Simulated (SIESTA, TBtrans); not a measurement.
# 9 atomic layers of GaAs(001), As-terminated, between Au(100) leads (relaxed at zero bias, lead layers held): electron transport, part 2 of 2

Which level of theory is enough for the transmission of 9 atomic layers of GaAs(001), As-terminated, between Au(100) leads (relaxed at zero bias, lead layers held)? The current runs along the third cell vector; the first and last atoms are layers of the leads.

SIESTA 5.4.2 and TBtrans 5.4.2; PBE, numerical atomic orbitals (DZP), PseudoDojo norm-conserving files converted to PSML; other levels are named step by step (the session's first sound run).

So far, transmission at the Fermi level: step 5 (transmission at zero bias, case PBE, DZP, periodic) 0.143. Also open channels of the lead: step 5 1.92.

## 6. Self-consistent junction, 0 V, case basis SZP

This step: PBE, numerical atomic orbitals (SZP), PseudoDojo norm-conserving files converted to PSML; periodic run of the junction (SIESTA 5.4.2).

Changed here: basis SZP. A smaller basis is cheaper as a rule and a larger one more complete; the conductance shows what that is worth. The electrode was run again at this level first.

DEV.fdf reads:

```
SystemLabel DEV
NumberOfAtoms 35
NumberOfSpecies 3
%block ChemicalSpeciesLabel
  1 79 Au
  2 33 As
  3 31 Ga
%endblock ChemicalSpeciesLabel
LatticeConstant 1.0 Ang
%block LatticeVectors
  4.170000 0.000000 0.000000
  0.000000 4.170000 0.000000
  0.000000 0.000000 39.460954
%endblock LatticeVectors
AtomicCoordinatesFormat Ang
%block AtomicCoordinatesAndAtomicSpecies
  0.000000 0.000000 1.042500 1
  2.085000 2.085000 1.042500 1
  2.085000 0.000000 3.127500 1
  0.000000 2.085000 3.127500 1
  0.000000 0.000000 5.212500 1
  2.085000 2.085000 5.212500 1
  2.085000 0.000000 7.297500 1
  0.000000 2.085000 7.297500 1
  0.000000 -0.000000 9.319359 1
  2.085000 2.085000 9.303708 1
  2.085000 -0.000000 11.220775 1
  -0.000000 2.085000 11.551683 1
  -0.000000 0.000000 13.155107 2
  2.085000 -0.000000 14.565353 3
  2.085000 2.085000 15.925980 2
  -0.000000 2.085000 17.313645 3
  -0.000000 -0.000000 18.687834 2
  2.085000 -0.000000 20.061949 3
  2.085000 2.085000 21.449888 2
  0.000000 2.085000 22.810246 3
  0.000000 -0.000000 24.221053 2
  2.085000 0.000000 25.826756 1
  -0.000000 2.085000 26.158774 1
  -0.000000 -0.000000 28.072697 1
  2.085000 2.085000 28.089930 1
  2.085000 0.000000 30.125282 1
  0.000000 2.085000 30.132365 1
  0.000000 0.000000 32.163454 1
  2.085000 2.085000 32.163454 1
  2.085000 0.000000 34.248454 1
  0.000000 2.085000 34.248454 1
  0.000000 0.000000 36.333454 1
  2.085000 2.085000 36.333454 1
  2.085000 0.000000 38.418454 1
  0.000000 2.085000 38.418454 1
%endblock AtomicCoordinatesAndAtomicSpecies
XC.Functional GGA
XC.Authors PBE
PAO.BasisSize SZP
PAO.EnergyShift 0.01 Ry
PAO.SplitNorm 0.15
Mesh.Cutoff 300 Ry
ElectronicTemperature 300 K
Spin non-polarized
MaxSCFIterations 200
SCF.MustConverge true
SCF.DM.Tolerance 0.0001
SCF.H.Tolerance 0.001 eV
SCF.Mixer.Method Pulay
SCF.Mixer.Weight 0.05
SCF.Mixer.History 10
WriteMullikenPop 1
%block kgrid.MonkhorstPack
  6 0 0 0.0
  0 6 0 0.0
  0 0 2 0.0
%endblock kgrid.MonkhorstPack
%block TS.Elecs
  Left
  Right
%endblock TS.Elecs
%block TS.Elec.Left
  HS ELEC.TSHS
  DM-init bulk
  chemical-potential Left
  semi-inf-direction -A3
  electrode-position 1
  bulk true
  Eta 0.0001 eV
  Out-of-core true
  tbt.Out-of-core false
%endblock TS.Elec.Left
%block TS.Elec.Right
  HS ELEC.TSHS
  DM-init bulk
  chemical-potential Right
  semi-inf-direction +A3
  electrode-position end -1
  bulk true
  Eta 0.0001 eV
  Out-of-core true
  tbt.Out-of-core false
%endblock TS.Elec.Right
%block TS.ChemPots
  Left
  Right
%endblock TS.ChemPots
%block TS.ChemPot.Left
  mu V/2
  contour.eq
    begin
      C-Left
      T-Left
    end
%endblock TS.ChemPot.Left
%block TS.Contour.C-Left
  part circle
  from -130.0 eV + V/2 to -10 kT + V/2
  points 40
  method g-legendre
%endblock TS.Contour.C-Left
%block TS.Contour.T-Left
  part tail
  from prev to inf
  points 10
  method g-fermi
%endblock TS.Contour.T-Left
%block TS.ChemPot.Right
  mu -V/2
  contour.eq
    begin
      C-Right
      T-Right
    end
%endblock TS.ChemPot.Right
%block TS.Contour.C-Right
  part circle
  from -130.0 eV - V/2 to -10 kT - V/2
  points 40
  method g-legendre
%endblock TS.Contour.C-Right
%block TS.Contour.T-Right
  part tail
  from prev to inf
  points 10
  method g-fermi
%endblock TS.Contour.T-Right
TS.Elecs.Neglect.Principal true
TS.Contours.Eq.Pole 2.5 eV
%block TS.Contours.nEq
  neq
%endblock TS.Contours.nEq
%block TS.Contour.nEq.neq
  part line
  from -|V|/2 - 5 kT to |V|/2 + 5 kT
  delta 0.02 eV
  method mid-rule
%endblock TS.Contour.nEq.neq
Diag.ParallelOverK true
SaveElectrostaticPotential true
DM.UseSaveDM true
SolutionMethod diagon
TS.HS.Save true
```

Command:

```
OMP_NUM_THREADS=1 mpirun -n 4 siesta DEV.fdf > szp.scf0.out
```

Run time: 3.2 min. Hardware: 4 MPI ranks of Arm Neoverse V1, shared host; peak memory 1.3 GiB.

Numbers from this step:

```
free energy  : -127550.6139 eV
Fermi energy : -2.197 eV
orbitals     : 464
lead step    : -0.02700 eV
```

Counted from each run's Fermi level, the end layer's on-site energies lie 0.027 eV from those of the bulk electrode, a small step on average. The largest force on an atom between the electrode layers is 0.80 eV/Å.

## 7. T(E) at 0 V, case basis SZP

This step: PBE, numerical atomic orbitals (SZP), PseudoDojo norm-conserving files converted to PSML; Hamiltonian of the periodic cell between leads' self-energies (TBtrans 5.4.2).

TBT.fdf reads:

```
TS.Voltage 0 eV
TBT.HS DEV.TSHS
%block TBT.k
  12 0 0 0.0
  0 12 0 0.0
  0 0 1 0.0
%endblock TBT.k
%block TBT.Contour.line
  from -1.02 eV to 1.02 eV
  delta 0.04 eV
  method mid-rule
%endblock TBT.Contour.line
TBT.T.Bulk true
TBT.DOS.Gf true
TBT.T.Eig 0
TBT.Elecs.Eta 0.0001 eV
%include DEV.fdf
```

Command:

```
OMP_NUM_THREADS=1 mpirun -n 4 tbtrans TBT.fdf > szp.tbt0.out
```

Wall time 2.1 min (4 MPI ranks); peak memory 0.2 GiB.

Numbers from this step:

```
transmission at the Fermi level : 0.1307
open channels of the lead       : 1.868
conductance                     : 0.1306 G₀
conductance per area            : 5.82e13 S/m²
```

One spin. Transmission against energy, zero at the Fermi level:

```tsv
energy (eV)	transmission
-1.000	0.136
-0.960	0.153
-0.920	0.153
-0.880	0.149
-0.840	0.143
-0.800	0.134
-0.720	0.106
-0.680	0.0904
-0.640	0.0777
-0.560	0.0672
-0.520	0.0688
-0.440	0.0765
-0.400	0.0769
-0.360	0.0751
-0.280	0.0897
-0.240	0.0969
-0.200	0.102
-0.120	0.107
-0.080	0.111
-0.040	0.122
0.000	0.131
0.040	0.155
0.080	0.118
0.120	0.115
0.200	0.140
0.240	0.140
0.280	0.136
0.360	0.157
0.400	0.159
0.440	0.186
0.520	0.170
0.560	0.171
0.640	0.177
0.680	0.183
0.720	0.188
0.800	0.199
0.840	0.205
0.880	0.213
0.960	0.235
1.000	0.245
```

The conductance is 0.131 G0, 6.6 % under that of the case PBE, DZP, periodic. Per area that is a resistance of 0.0172 Ω µm², or 16.0 fΩ m² once the contact resistance of the lead's 1.885 channels (thermal mean) is taken off.

## 8. Levels compared

This step: transmission of one junction over levels of basis, functional and code, with cost (SIESTA post-processed).

The levels are set side by side. They share one geometry, unless a row names other leads, so they differ by the settings that each row names.

Times from shared hosts. Ladder, by row:

```tsv
level	program	T at E_F, sum over listed spins	conductance (G0)	r.m.s. of T(E) from the first row	core-minutes, all zero-bias steps
PBE, DZP, periodic	TBtrans	0.143	0.1399	0	56.15
basis SZP	TBtrans	0.1307	0.1306	0.0145	21.8
```

1e-10 stands for smaller values and for energies where a level's lead has no channel. Transmission against energy, zero at the Fermi level:

```tsv
energy (eV)	PBE, DZP, periodic	basis SZP
-1.000	0.150	0.136
-0.960	0.134	0.153
-0.880	0.152	0.149
-0.840	0.148	0.143
-0.800	0.141	0.134
-0.720	0.117	0.106
-0.680	0.100	0.0904
-0.640	0.0863	0.0777
-0.560	0.0707	0.0672
-0.520	0.0699	0.0688
-0.440	0.0766	0.0765
-0.400	0.0816	0.0769
-0.360	0.0826	0.0751
-0.280	0.0944	0.0897
-0.240	0.103	0.0969
-0.200	0.110	0.102
-0.120	0.118	0.107
-0.080	0.122	0.111
-0.040	0.130	0.122
0.000	0.143	0.131
0.040	0.151	0.155
0.080	0.147	0.118
0.120	0.137	0.115
0.200	0.147	0.140
0.240	0.175	0.140
0.280	0.162	0.136
0.360	0.179	0.157
0.400	0.184	0.159
0.440	0.189	0.186
0.520	0.183	0.170
0.560	0.185	0.171
0.640	0.192	0.177
0.680	0.197	0.183
0.720	0.205	0.188
0.800	0.218	0.199
0.840	0.225	0.205
0.880	0.231	0.213
0.960	0.248	0.235
1.000	0.259	0.245
```

## 9. Outcome

```json
{
 "conductance, PBE, DZP, periodic": "0.140 G₀",
 "conductance, basis SZP": "0.131 G₀",
 "largest force component left on a free atom in the relaxation shown, at its settings": "0.0681 eV/Å"
}
```

What this shows: The conductance is 0.140 G0 by PBE, DZP, periodic and spans 0.131 (basis SZP) to 0.140 G0 (PBE, DZP, periodic) over the 2 levels of the ladder counted here; side tests aren't counted. So the choice hardly matters here. In the case PBE, DZP, periodic the junction passes 7.3 % of what the lead's channels allow. Among rungs that give a conductance the cost spans 22 to 56 core-minutes on shared hosts, where costs within about 30 % count as alike and the number of cycles enters too; among the ladder's rungs the cheapest within 10 % of the conductance by PBE, DZP, periodic is basis SZP, a match at the Fermi level that need not hold over the whole curve. In the case basis SZP T(E) doesn't run one way near the Fermi level; it lies from 0.11 to 0.15 within 0.08 eV. The transverse mesh and the energy step were not refined, so the conductance is not shown to be converged. The barrier is strained to the lead's lattice, with one termination and registry; semilocal functionals give it too small a gap. Spin-orbit coupling is left out. Of the session's 8 records, 1 is not shown: repeated electrode runs and relaxations, cycles of the same form as earlier ones, some side tests of settings, or summaries that rest on unsound runs.

[Logs are printed without paths, hosts, clocks, repeated set-up lines and the standing remarks that a program may print on its own settings, such as how far it seeks lower states.]

[Hosts, paths, dates, database ids (printed as entryN), source tags and the programs' standing remarks are cut or masked in the printed files.]
